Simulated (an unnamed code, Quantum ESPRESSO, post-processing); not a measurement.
Records of electronic-structure calculations.

**Ballistic transmission: Ga chain with one atom pushed 1.0 Å aside at constant bond length**

The cell holds 11 atoms: 11 Ga. Cell: a = 7.500 Å, b = 7.500 Å, c = 27.641 Å, α = 90.0°, β = 90.0°, γ = 90.0°. Regions: left lead, 5 atoms (5 Ga); channel, 1 atom (1 Ga); right lead, 5 atoms (5 Ga). Vacuum lies along a and b. The structure is stacked along c, and the current runs across the ab planes.

```
Ga
1.0
     7.50000    0.00000    0.00000
     0.00000    7.50000    0.00000
     0.00000    0.00000   27.64148
Ga
11
Direct
  0.50000 0.50000 0.00000
  0.50000 0.50000 0.09225
  0.50000 0.50000 0.18451
  0.50000 0.50000 0.27676
  0.50000 0.50000 0.36901
  0.63333 0.50000 0.45387
  0.50000 0.50000 0.53874
  0.50000 0.50000 0.63099
  0.50000 0.50000 0.72324
  0.50000 0.50000 0.81549
  0.50000 0.50000 0.90775
```

```yaml
method: plane-wave DFT, PBEsol, GBRV ultrasoft pseudopotentials (and 3 further levels or steps)
program: Quantum ESPRESSO 7.5, the unnamed code and post-processing
settings_of_one_run: cutoff 34 Ry, smearing, Marzari-Vanderbilt smearing, smearing width 0.01 Ry, SCF threshold 1.00e-7 Ry, gbrv-pbesol-1.5 potentials, 1×1×3 k-mesh, mpi ranks 4, pools 1, omp threads 1
notes: The geometry is as built, not relaxed, and the leads are short.
conductance_from_t_at_the_fermi_level_a_cell: 2.42 G₀
lead_channels_per_spin: 3.00
the_same_conductance_by_dft: 2.45 G₀
```

The junction conducts 2.42 G₀ a cell at the Fermi level (PBEsol, GBRV ultrasoft). At the Fermi level the junction passes 81 % of what the leads offer.

Wall times in the study that this comes from, which may hold more runs than are used here (PBEsol, Ga, 11 atoms), on shared hosts:

| program | run | k-mesh | cutoff | hardware | wall time |
| --- | --- | --- | --- | --- | --- |
| unnamed code | SCF and transmission | 1×1×4 | 420 eV | 4 threads of Arm Neoverse V2 | 39 s |

Each time is that of one step. Some steps read the files of earlier runs, which need not all be listed here.

[Logs are printed without paths, hosts, clocks, repeated set-up lines and the standing remarks that a program may print on its own settings, such as how far it seeks lower states.]

[Hosts, paths, dates, database ids (printed as entryN), source tags and the programs' standing remarks are cut or masked in the printed files.]

[Maps of the electrostatic potential energy from the unnamed code leave out the sawtooth potential of an applied field or a dipole correction, so their vacuum need not be flat; planar profiles and work functions include it.]
